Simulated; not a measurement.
# TiSe2 monolayer (2H): modes against uniaxial strain along the armchair direction, normal to a, with the width clamped, part 2 of 2

Aim: how do the optical modes of TiSe2 monolayer (2H) shift and split under this strain?

DFT PBE, scalar-relativistic, plane waves, PAW; PAW set soft_1.

So far. Step 4 (Tight relaxation): The largest force component left is 0.34 meV/Å, within the tolerances set.

**5. Zone-centre response at rest**

Phonons follow from the second derivative of the energy, found here by linear response.

The modes at rest are the reference of the series.

File input.yaml:

```yaml
crystal:
  lattice:
    - [3.4935676251, 0.0, 0.0]
    - [-1.7467838126, 3.0255183131, 0.0]
    - [0.0, 0.0, 30.46]
  atoms:
    - { symbol: Ti, position: [0.3333333333, 0.6666666667, 0.3282994091] }
    - { symbol: Se, position: [0.6666666667, 0.3333333333, 0.3814392028] }
    - { symbol: Se, position: [0.6666666667, 0.3333333333, 0.2751596153] }
  periodic: [true, true, false]
kpoints:
  mp_grid: { grid: [9, 9, 1] }
hamiltonian:
  xc: pbe
  pseudopotentials: { kind: paw, paw: { folder: soft_1 } }
scf:
  occupations: { method: fixed }
output:
  eigenvalues: true
phonons:
  method: dfpt
```

Launch:

```console
$ dft run input.yaml --threads 4 --pin off --max-ram 16384MiB --backend cpu --events-out ev --progress --plain --runs-dir out
```

Numbers of over 12 decimals in the logs are rounded to 6 here.

Output:

```text
Warning: crystal.symmetry: narrowed to the stabiliser of the run's FFT grids — unitary ops 12 → 6. A phonons.method: dfpt run fills in the rows of the dynamical matrix that it does not solve by its symmetry operations, which is exact only for operations that map its FFT grids onto themselves: filled in by any other, the frequencies could depend on the order in which like atoms are typed, or, by more than the grids' own error, on where the crystal sits among the grids' points. Excluded: 6 operations. The run can therefore solve more perturbations, solve them on more k-points, or both, and cost more. [rest of the remark cut]
[...]
Crystal: 3 atoms, lattice volume = 321.958 Å³
Basis set: ecut = 420 eV, 6251 PW (Γ), exchange–correlation on 48×48×432 points (8 copies of the dense FFT grid, shifted against one another)
Bands: 27, of which v1, the nominal top of the filled ones, is band 22 counted from 1 (21 counted from 0)
Symmetry: 12 space group operations
k-points: 25 of 81 (irreducible under 2 space group operations, time reversal used)
[...]
SCF iter   1: F=—  HF=-13441.308217 eV  |F-HF|=—  |Δ(HF+E_count)|=         —  Δρ=2.27e-2  dr2=2.01e0  ethr=3.10e-3  ⟨swp⟩=6.1  Hψ=2824  notcnv=0  defer=52
[...]
SCF iter  12: F=-13440.854217 eV  HF=-13440.854217 eV  |F-HF|=2.36e-11  |Δ(HF+E_count)|=   1.10e-9  Δρ=6.31e-8  dr2=6.54e-11  ethr=1.00e-12  ⟨swp⟩=21.6  Hψ=5905  notcnv=0
SCF 1 converged in 12 iterations: F = -13440.854217 eV  dr2 = 6.54e-11
[...]
DFPT response loops at Γ: preconditioner auto → none (the input reference at scf.mixing.eps_inf says where Resta's filter doesn't serve); β = 0.50; Broyden in place of MSR1
SCF converged after 12 iterations
Free energy (F): -13440.854217 eV
[...]
Internal energy: -13440.854217 eV  (E = F + TS)
E sigma→0 (E₀):  -13440.854217 eV
Fermi energy:    -6.172241 eV
[...]
--- Band table (eV; the first three rows and the last of 25) ---
  k-point 0: bands = [... 18 lower, -7.0344, -6.7384, -6.1722, -6.1722, -4.6847, -3.0483, -3.0483, -2.8624, ... 1 higher]
  k-point 1: bands = [... 18 lower, -6.9972, -6.9648, -6.3834, -6.2252, -4.7950, -3.3300, -3.2210, -3.0461, ... 1 higher]
  k-point 2: bands = [... 18 lower, -7.7523, -6.8253, -6.7913, -6.4359, -5.1663, -3.4981, -3.4225, -3.3419, ... 1 higher]
  k-point 24: bands = [... 18 lower, -8.8421, -7.8179, -7.6396, -6.4674, -5.3232, -3.6824, -3.6004, -3.1229, ... 1 higher]
--- Phonons (Γ-DFPT): 6 representative perturbations + reference, on 25 of 81 k-points (Σ response iterations 29) ---
  ASR residual: 5.606e-5 → 0.000e0 eV/Å²; symmetrization residual: 1.546e-5 eV/Å²
  The last average, over the group as it would stand without the narrowing to the FFT grids, took up to 9.246e-7 eV/Å² of the zone centre's force constants
  ASR residual per site (eV/Å²): 4.20e-5 5.61e-5 5.02e-5
  Γ frequencies (cm⁻¹): 0.00 0.00 0.00 63.26 63.26 211.88 224.67 224.67 295.63
  non-analytic LO–TO correction: not included (Born effective charges unavailable; polar crystals: no LO–TO splitting at Γ)
```

It took 53 s on 4 threads of Arm Neoverse V1, shared host; peak memory 1.2 GiB.

Reading the cycles: dr2 is the Hartree energy of the density residual (eV), the measure of convergence; HF is the Harris–Foulkes estimate of the energy, which meets the free energy F at convergence.

Numbers from this step:

```yaml
sum_rule_residual_before_enforcement: 5.61e-5 eV/Å²
point_group: -6m2
highest_optical_mode_at_the_zone_centre_no_lo_to_term: 295.6 cm⁻¹
lowest_optical_zone_centre_mode: 63.26 cm⁻¹
```

Without the LO-TO term. Patterns of degenerate modes are one choice out of their space. Modes at Γ, with each element's share of the kinetic energy:

| mode | frequency (cm⁻¹) | symmetry | Ti % | Se % |
| --- | --- | --- | --- | --- |
| 1 | 0.0 | acoustic | 23 | 77 |
| 2 | 0.0 | acoustic | 23 | 77 |
| 3 | 0.0 | acoustic | 23 | 77 |
| 4 | 63.3 | E'' | 0 | 100 |
| 5 | 63.3 | E'' | 0 | 100 |
| 6 | 211.9 | A1' | 0 | 100 |
| 7 | 224.7 | E' | 77 | 23 |
| 8 | 224.7 | E' | 77 | 23 |
| 9 | 295.6 | A2'' | 77 | 23 |

Displacements in mode 4 (63.3 cm⁻¹), the largest set to 1:
```
Ti1  0.00  0.00  0.00
Se2  0.00  1.00  0.00
Se3  0.00 -1.00  0.00
```

Displacements in mode 8 (224.7 cm⁻¹), the largest set to 1:
```
Ti1  0.00  1.00  0.00
Se2  0.00 -0.30  0.00
Se3  0.00 -0.30  0.00
```

Before it was imposed, the acoustic sum rule was missed by 5.6e-5 eV/Å². Small misses are needed for a sound result but don't prove that mesh and cutoff are converged. The lowest optical mode is real, 63.3 cm⁻¹.

**6. A member of the series: uniaxial strain of +5 % along the armchair direction, normal to a, with the width clamped**

The cell takes a uniaxial strain of +5 % along the armchair direction, normal to a, with the width clamped. The cell is held, and the atoms relax in it.

File input.yaml:

```yaml
crystal:
  lattice:
    - [3.4935676251, 0.0, 0.0]
    - [-1.7467838126, 3.1767942287, 0.0]
    - [0.0, 0.0, 30.46]
  atoms:
    - { symbol: Ti, position: [0.3348507264, 0.669701453, 0.3282994091] }
    - { symbol: Se, position: [0.6659079701, 0.3318159403, 0.3808974516] }
    - { symbol: Se, position: [0.6659079701, 0.3318159403, 0.2757013666] }
  periodic: [true, true, false]
kpoints:
  mp_grid: { grid: [9, 9, 1] }
hamiltonian:
  xc: pbe
  pseudopotentials: { kind: paw, paw: { folder: soft_1 } }
scf:
  occupations: { method: gaussian, width: 0.02 }
output:
  forces: true
  stress: true
  eigenvalues: true
relax:
  adjacent_minimum: "off"
  f_tol: 0.001
  max_steps: 60
```

Output:

```text
[...]
F+E_penalty+E_count = -13440.79598292 eV   max|allowed force component| = 1.110e-4 eV/Å
  cell:  # Å, volume = 338.0556 Å³
    - [3.4935676251, 2.749281779479703e-11, 0.0]
    - [-1.746783812575, 3.176794, 0.0]
    - [0.0, 0.0, 30.46]
  atoms:
    - { symbol: Ti, position: [0.335052, 0.670104, 0.328299] }
    - { symbol: Se, position: [0.665807, 0.331615, 0.380769] }
    - { symbol: Se, position: [0.665807, 0.331615, 0.275830] }
[key lines of the parts left out:]
SCF converged after 5 iterations
Free energy (F): -13440.795983 eV
Fermi energy:    -5.908351 eV
P = ½ c Tr σ = -2.2028 N/m
```

It took 25 s on 4 threads; peak memory 0.72 GiB.

Hardly anything moved in the relaxation; the energy changed by under 0.2 meV an atom.

Numbers from this step:

```yaml
gap_on_the_k_mesh: 0.5093 eV
area_per_atom: 3.699 Å²
```

The largest force component left is 0.11 meV/Å.

**7. Modes of this member: uniaxial strain of +5 % along the armchair direction, normal to a, with the width clamped**

The zone-centre modes follow for uniaxial strain of +5 % along the armchair direction, normal to a, with the width clamped.

input.yaml, the sections that differ from step 6:

```yaml
crystal:
  lattice:
    - [3.4935676251, 0.0, 0.0]
    - [-1.7467838126, 3.1767942287, 0.0]
    - [0.0, 0.0, 30.46]
  atoms:
    - { symbol: Ti, position: [0.3350521314, 0.6701042628, 0.3282994091] }
    - { symbol: Se, position: [0.6658072677, 0.3316145354, 0.3807691579] }
    - { symbol: Se, position: [0.6658072677, 0.3316145354, 0.2758296603] }
  periodic: [true, true, false]
scf:
  occupations: { method: fixed }
output:
  eigenvalues: true
phonons:
  method: dfpt
# kpoints, hamiltonian: as in step 6
# relax: removed
```

Output:

```text
[...]
Crystal: 3 atoms, lattice volume = 338.056 Å³
Basis set: ecut = 420 eV, 6527 PW (Γ), exchange–correlation on 60×60×432 points (8 copies of the dense FFT grid, shifted against one another)
Bands: 27, of which v1, the nominal top of the filled ones, is band 22 counted from 1 (21 counted from 0)
Symmetry: 4 space group operations
k-points: 25 of 81 (irreducible under 2 space group operations, time reversal used)
[...]
SCF iter   1: F=—  HF=-13441.266925 eV  |F-HF|=—  |Δ(HF+E_count)|=         —  Δρ=2.40e-2  dr2=2.43e0  ethr=3.10e-3  ⟨swp⟩=6.0  Hψ=2792  notcnv=0  defer=61
[...]
SCF iter  13: F=-13440.795983 eV  HF=-13440.795983 eV  |F-HF|=1.76e-10  |Δ(HF+E_count)|=  1.91e-10  Δρ=3.69e-8  dr2=9.93e-12  ethr=1.00e-12  ⟨swp⟩=20.3  Hψ=5835  notcnv=0
SCF 1 converged in 13 iterations: F = -13440.795983 eV  dr2 = 9.93e-12
[...]
SCF converged after 13 iterations
Free energy (F): -13440.795983 eV
[...]
Internal energy: -13440.795983 eV  (E = F + TS)
E sigma→0 (E₀):  -13440.795983 eV
Fermi energy:    -6.162997 eV
[...]
--- Band table (eV; the first three rows and the last of 25) ---
  k-point 0: bands = [... 18 lower, -7.0909, -6.6181, -6.4543, -6.2715, -4.7123, -3.3891, -3.2510, -3.2256, ... 1 higher]
  k-point 1: bands = [... 18 lower, -7.0519, -7.0234, -6.4379, -6.3125, -4.8685, -3.5890, -3.5187, -3.1501, ... 1 higher]
  k-point 2: bands = [... 18 lower, -7.8263, -6.8466, -6.7946, -6.4017, -5.2776, -3.7087, -3.5508, -3.5203, ... 1 higher]
  k-point 24: bands = [... 18 lower, -8.8363, -7.8574, -7.6879, -6.3478, -5.4967, -3.8609, -3.7843, -3.4043, ... 1 higher]
[...]
ASR residual: 3.378e-5 → 0.000e0 eV/Å²; symmetrization residual: 8.545e-6 eV/Å²
[...]
ASR residual per site (eV/Å²): 1.23e-5 3.38e-5 2.71e-5
  Γ frequencies (cm⁻¹): 0.00 0.00 0.00 36.47 50.50 206.30 218.49 227.46 274.05
[...]
```

Run time: 84 s. Hardware: 4 threads; peak memory 1.4 GiB.

This step gave:

```yaml
sum_rule_residual_before_enforcement: 3.38e-5 eV/Å²
point_group: mm2
highest_optical_mode_at_the_zone_centre_no_lo_to_term: 274.1 cm⁻¹
lowest_optical_zone_centre_mode: 36.47 cm⁻¹
```

Without the LO-TO term. Patterns of degenerate modes are one choice out of their space. The modes at Γ (shares of kinetic energy by element, %):

| mode | frequency (cm⁻¹) | symmetry | Ti % | Se % |
| --- | --- | --- | --- | --- |
| 1 | 0.0 | acoustic | 23 | 77 |
| 2 | 0.0 | acoustic | 23 | 77 |
| 3 | 0.0 | acoustic | 23 | 77 |
| 4 | 36.5 | A2 | 0 | 100 |
| 5 | 50.5 | B1 | 0 | 100 |
| 6 | 206.3 | A1 | 8 | 92 |
| 7 | 218.5 | B2 | 77 | 23 |
| 8 | 227.5 | A1 | 69 | 31 |
| 9 | 274.1 | B1 | 77 | 23 |

Displacements in mode 4 (36.5 cm⁻¹), the largest set to 1:
```
Ti1  0.00  0.00  0.00
Se2  1.00  0.00  0.00
Se3 -1.00  0.00  0.00
```

Displacements in mode 8 (227.5 cm⁻¹), the largest set to 1:
```
Ti1  0.00  1.00  0.00
Se2  0.00 -0.30  0.22
Se3  0.00 -0.30 -0.22
```

The lowest optical mode is real, 36.5 cm⁻¹, and the highest lies at 274.1 cm⁻¹.

For the highest optical mode at the zone centre (no LO-TO term), step 5 gave 296 cm⁻¹; this run, with strain 5 %, gives 274 cm⁻¹ (-7 %).

**8. Relaxation of a member: uniaxial strain of -3 % along the armchair direction, normal to a, with the width clamped**

The cell takes a uniaxial strain of -3 % along the armchair direction, normal to a, with the width clamped. The cell is held, and the atoms relax in it.

File input.yaml:

```yaml
crystal:
  lattice:
    - [3.4935676251, 0.0, 0.0]
    - [-1.7467838126, 2.9347527638, 0.0]
    - [0.0, 0.0, 30.46]
  atoms:
    - { symbol: Ti, position: [0.332036961, 0.664073922, 0.3282994091] }
    - { symbol: Se, position: [0.6673148528, 0.3346297056, 0.3817221886] }
    - { symbol: Se, position: [0.6673148528, 0.3346297056, 0.2748766295] }
  periodic: [true, true, false]
kpoints:
  mp_grid: { grid: [9, 9, 1] }
hamiltonian:
  xc: pbe
  pseudopotentials: { kind: paw, paw: { folder: soft_1 } }
scf:
  occupations: { method: gaussian, width: 0.02 }
output:
  forces: true
  stress: true
  eigenvalues: true
relax:
  adjacent_minimum: "off"
  f_tol: 0.001
  max_steps: 60
```

Output:

```text
[...]
Crystal: 3 atoms, lattice volume = 312.299 Å³
Basis set: ecut = 420 eV, 6101 PW (Γ), exchange–correlation on 48×48×432 points (8 copies of the dense FFT grid, shifted against one another)
Bands: 27, of which v1, the nominal top of the filled ones, is band 22 counted from 1 (21 counted from 0)
Symmetry: 4 space group operations
[...]
F+E_penalty+E_count = -13440.83097698 eV   max|allowed force component| = 2.880e-4 eV/Å
  cell:  # Å, volume = 312.2990 Å³
    - [3.4935676251, 2.976026668363123e-11, 0.0]
    - [-1.746783812575, 2.934753, 0.0]
    - [0.0, 0.0, 30.46]
  atoms:
    - { symbol: Ti, position: [0.331209, 0.662417, 0.328299] }
    - { symbol: Se, position: [0.667729, 0.335458, 0.381868] }
    - { symbol: Se, position: [0.667729, 0.335458, 0.274731] }
[key lines of the parts left out:]
SCF converged after 5 iterations
Free energy (F): -13440.830977 eV
Fermi energy:    -5.744639 eV
P = ½ c Tr σ = 1.6177 N/m
```

Elapsed: 26 s, on 4 threads; peak memory 0.68 GiB.

The steps of the relaxation:

| step | energy less that of the first step (eV) | largest force component (eV/Å) |
| --- | --- | --- |
| 1 | 0.0000 | 0.0606 |
| 2 | 0.0000 | 0.0690 |
| 3 | -0.0004 | 0.0200 |
| 4 | -0.0004 | 0.0002 |
| 5 | -0.0004 | 0.0003 |

The run keeps the 4 symmetry operations that it works with, so distortions that break them were not tested.

The relaxed structure:

```
Ti Se
1.0
     3.49357    0.00000    0.00000
    -1.74678    2.93475    0.00000
     0.00000    0.00000   30.46000
Ti Se
1 2
Direct
  0.33121 0.66242 0.32830
  0.66773 0.33546 0.38187
  0.66773 0.33546 0.27473
```

Numbers from this step:

| Item | Value |
| --- | --- |
| gap on the k-mesh | 0.3522 eV |
| area per atom | 3.418 Å² |

The largest force component left is 0.29 meV/Å.

**9. Zone-centre modes of the member: uniaxial strain of -3 % along the armchair direction, normal to a, with the width clamped**

The zone-centre modes follow for uniaxial strain of -3 % along the armchair direction, normal to a, with the width clamped.

input.yaml, the sections that differ from step 8:

```yaml
crystal:
  lattice:
    - [3.4935676251, 0.0, 0.0]
    - [-1.7467838126, 2.9347527638, 0.0]
    - [0.0, 0.0, 30.46]
  atoms:
    - { symbol: Ti, position: [0.3312085592, 0.6624171184, 0.3282994091] }
    - { symbol: Se, position: [0.6677290537, 0.3354581074, 0.3818675612] }
    - { symbol: Se, position: [0.6677290537, 0.3354581074, 0.274731257] }
  periodic: [true, true, false]
scf:
  occupations: { method: fixed }
output:
  eigenvalues: true
phonons:
  method: dfpt
# kpoints, hamiltonian: as in step 8
# relax: removed
```

Output:

```text
[...]
Crystal: 3 atoms, lattice volume = 312.299 Å³
Basis set: ecut = 420 eV, 6101 PW (Γ), exchange–correlation on 48×48×432 points (8 copies of the dense FFT grid, shifted against one another)
Bands: 27, of which v1, the nominal top of the filled ones, is band 22 counted from 1 (21 counted from 0)
Symmetry: 4 space group operations
[...]
k-point 2: bands = [... 18 lower, -7.6872, -6.8486, -6.7454, -6.4406, -5.0834, -3.3670, -3.3656, -3.2164, ... 1 higher]
  k-point 24: bands = [... 18 lower, -8.8352, -7.7919, -7.6203, -6.5316, -5.1869, -3.5673, -3.4866, -2.9523, ... 1 higher]
[...]
ASR residual: 1.098e-4 → 0.000e0 eV/Å²; symmetrization residual: 9.774e-6 eV/Å²
[...]
ASR residual per site (eV/Å²): 1.10e-4 7.72e-5 7.69e-5
  Γ frequencies (cm⁻¹): 0.00 0.00 0.00 64.49 74.70 207.28 214.56 228.33 307.38
[...]
[key lines of the parts left out:]
SCF converged after 13 iterations
Free energy (F): -13440.830977 eV
Fermi energy:    -5.919965 eV
```

It took 65 s on 4 threads; peak memory 1.2 GiB.

This step gave:

```
sum-rule residual before enforcement                    : 1.10e-4 eV/Å²
highest optical mode at the zone centre (no LO-TO term) : 307.4 cm⁻¹
lowest optical zone-centre mode                         : 64.49 cm⁻¹
```

Without the LO-TO term. Patterns of degenerate modes are one choice out of their space. The modes at Γ (shares of kinetic energy by element, %):

| mode | frequency (cm⁻¹) | symmetry | Ti % | Se % |
| --- | --- | --- | --- | --- |
| 1 | 0.0 | acoustic | 23 | 77 |
| 2 | 0.0 | acoustic | 23 | 77 |
| 3 | 0.0 | acoustic | 23 | 77 |
| 4 | 64.5 | B1 | 0 | 100 |
| 5 | 74.7 | A2 | 0 | 100 |
| 6 | 207.3 | A1 | 66 | 34 |
| 7 | 214.6 | A1 | 11 | 89 |
| 8 | 228.3 | B2 | 77 | 23 |
| 9 | 307.4 | B1 | 77 | 23 |

The lowest optical mode is real, 64.5 cm⁻¹, and the highest lies at 307.4 cm⁻¹.

Between step 5 and this run (strain -3 %) the value for the highest optical mode at the zone centre (no LO-TO term) moves from 296 cm⁻¹ to 307 cm⁻¹ (+4 %).

**10. The series together**

The members are set side by side, also those not shown above.

Energies are extrapolated to zero smearing, and E0 is that at rest; the cell is clamped and the atoms are relaxed. State of the crystal along the series:

| strain (%) | E - E0 (meV/atom) | gap on mesh (eV) |
| --- | --- | --- |
| -3 | 7.747 | 0.3522 |
| -2 | 3.405 | 0.4435 |
| -1 | 0.8404 | 0.5302 |
| 0 | 0 | 0.6113 |
| 1 | 0.8224 | 0.6097 |
| 2 | 3.243 | 0.5893 |
| 3 | 7.195 | 0.5631 |
| 4 | 12.61 | 0.5364 |
| 5 | 19.41 | 0.5093 |

Optical modes are counted from below at rest and tracked from member to member by their patterns, and modes that stay within 0.3 cm⁻¹ of each other stand once; labels, where given, are those at rest, then, where named, those of the strained cell; the cell is clamped and the atoms are relaxed. Optical modes along the series:

| strain (%) | optical mode 1 E'' to A2 single part (cm⁻¹) | optical mode 2 E'' single part (cm⁻¹) | optical mode 3 A1' to A1 (cm⁻¹) | optical mode 4 E' single part (cm⁻¹) | optical mode 5 E' to A1 single part (cm⁻¹) | optical mode 6 A2'' (cm⁻¹) |
| --- | --- | --- | --- | --- | --- | --- |
| -3 | 74.7 | 64.49 | 207.3 | 228.3 | 214.6 | 307.4 |
| -2 | 71.06 | 64.66 | 212.1 | 227.1 | 217.1 | 303.7 |
| -1 | 67.25 | 64.24 | 212.3 | 225.8 | 221.5 | 299.7 |
| 0 | 63.26 | 63.26 | 211.9 | 224.7 | 224.7 | 295.6 |
| 1 | 58.98 | 61.75 | 211.2 | 223.5 | 226.6 | 291.4 |
| 2 | 54.32 | 59.75 | 210.3 | 222.3 | 227.7 | 287.1 |
| 3 | 49.15 | 57.24 | 209.2 | 221 | 228.1 | 282.8 |
| 4 | 43.32 | 54.17 | 207.8 | 219.8 | 227.9 | 278.4 |
| 5 | 36.47 | 50.5 | 206.3 | 218.5 | 227.5 | 274.1 |

Value and slope at zero strain of a cubic (a lower polynomial where under five rows exist) through the rows within 2 % of rest. Slopes at rest:

| mode | frequency (cm⁻¹) | shift per percent of strain (cm⁻¹) |
| --- | --- | --- |
| optical mode 1 E'' to A2 single part | 63.3 | -4.12 |
| optical mode 2 E'' single part | 63.3 | -1.25 |
| optical mode 3 A1' to A1 | 211.9 | -0.63 |
| optical mode 4 E' single part | 224.7 | -1.17 |
| optical mode 5 E' to A1 single part | 224.7 | 2.52 |
| optical mode 6 A2'' | 295.6 | -4.15 |

**11. Summary of results**

- members: 9
- highest optical mode at the zone centre (no LO-TO term), at rest: 295.6 cm⁻¹
- optical mode 3 A1' to A1, shift per percent: -0.63 cm⁻¹
- optical mode 4 E' single part, shift per percent: -1.17 cm⁻¹
- optical mode 5 E' to A1 single part, shift per percent: 2.52 cm⁻¹
- optical mode 6 A2'', shift per percent: -4.15 cm⁻¹

What this shows: The strain lowers the symmetry: the level at 224.7 cm⁻¹ splits, into 218.5 and 227.5 cm⁻¹ at +5 %. Within 2 % of rest optical mode 2 E'' single part, optical mode 3 A1' to A1 and optical mode 5 E' to A1 single part bend away from a straight line, so a single slope holds only near rest. The fastest shift in the table of slopes is -4.2 cm⁻¹ for each percent (optical mode 6 A2''). The width is clamped, so the contraction across the strain that a free sheet shows is left out. The patterns mix along the series (least overlap between neighbouring members 0.55), so columns can swap where modes come close. These are harmonic frequencies at zero temperature: anharmonic shifts, linewidths and thermal expansion are left out. The starting cell was built on a prototype and not taken from a measurement. Only the zone centre was solved, so an instability at another wavevector cannot show here. In a sheet the LO-TO splitting vanishes at the zone centre, so no such term is missing here.

[Logs are printed without paths, hosts, clocks, repeated set-up lines and the standing remarks that a program may print on its own settings, such as how far it seeks lower states.]

[Hosts, paths, dates, database ids (printed as entryN), source tags and the programs' standing remarks are cut or masked in the printed files.]
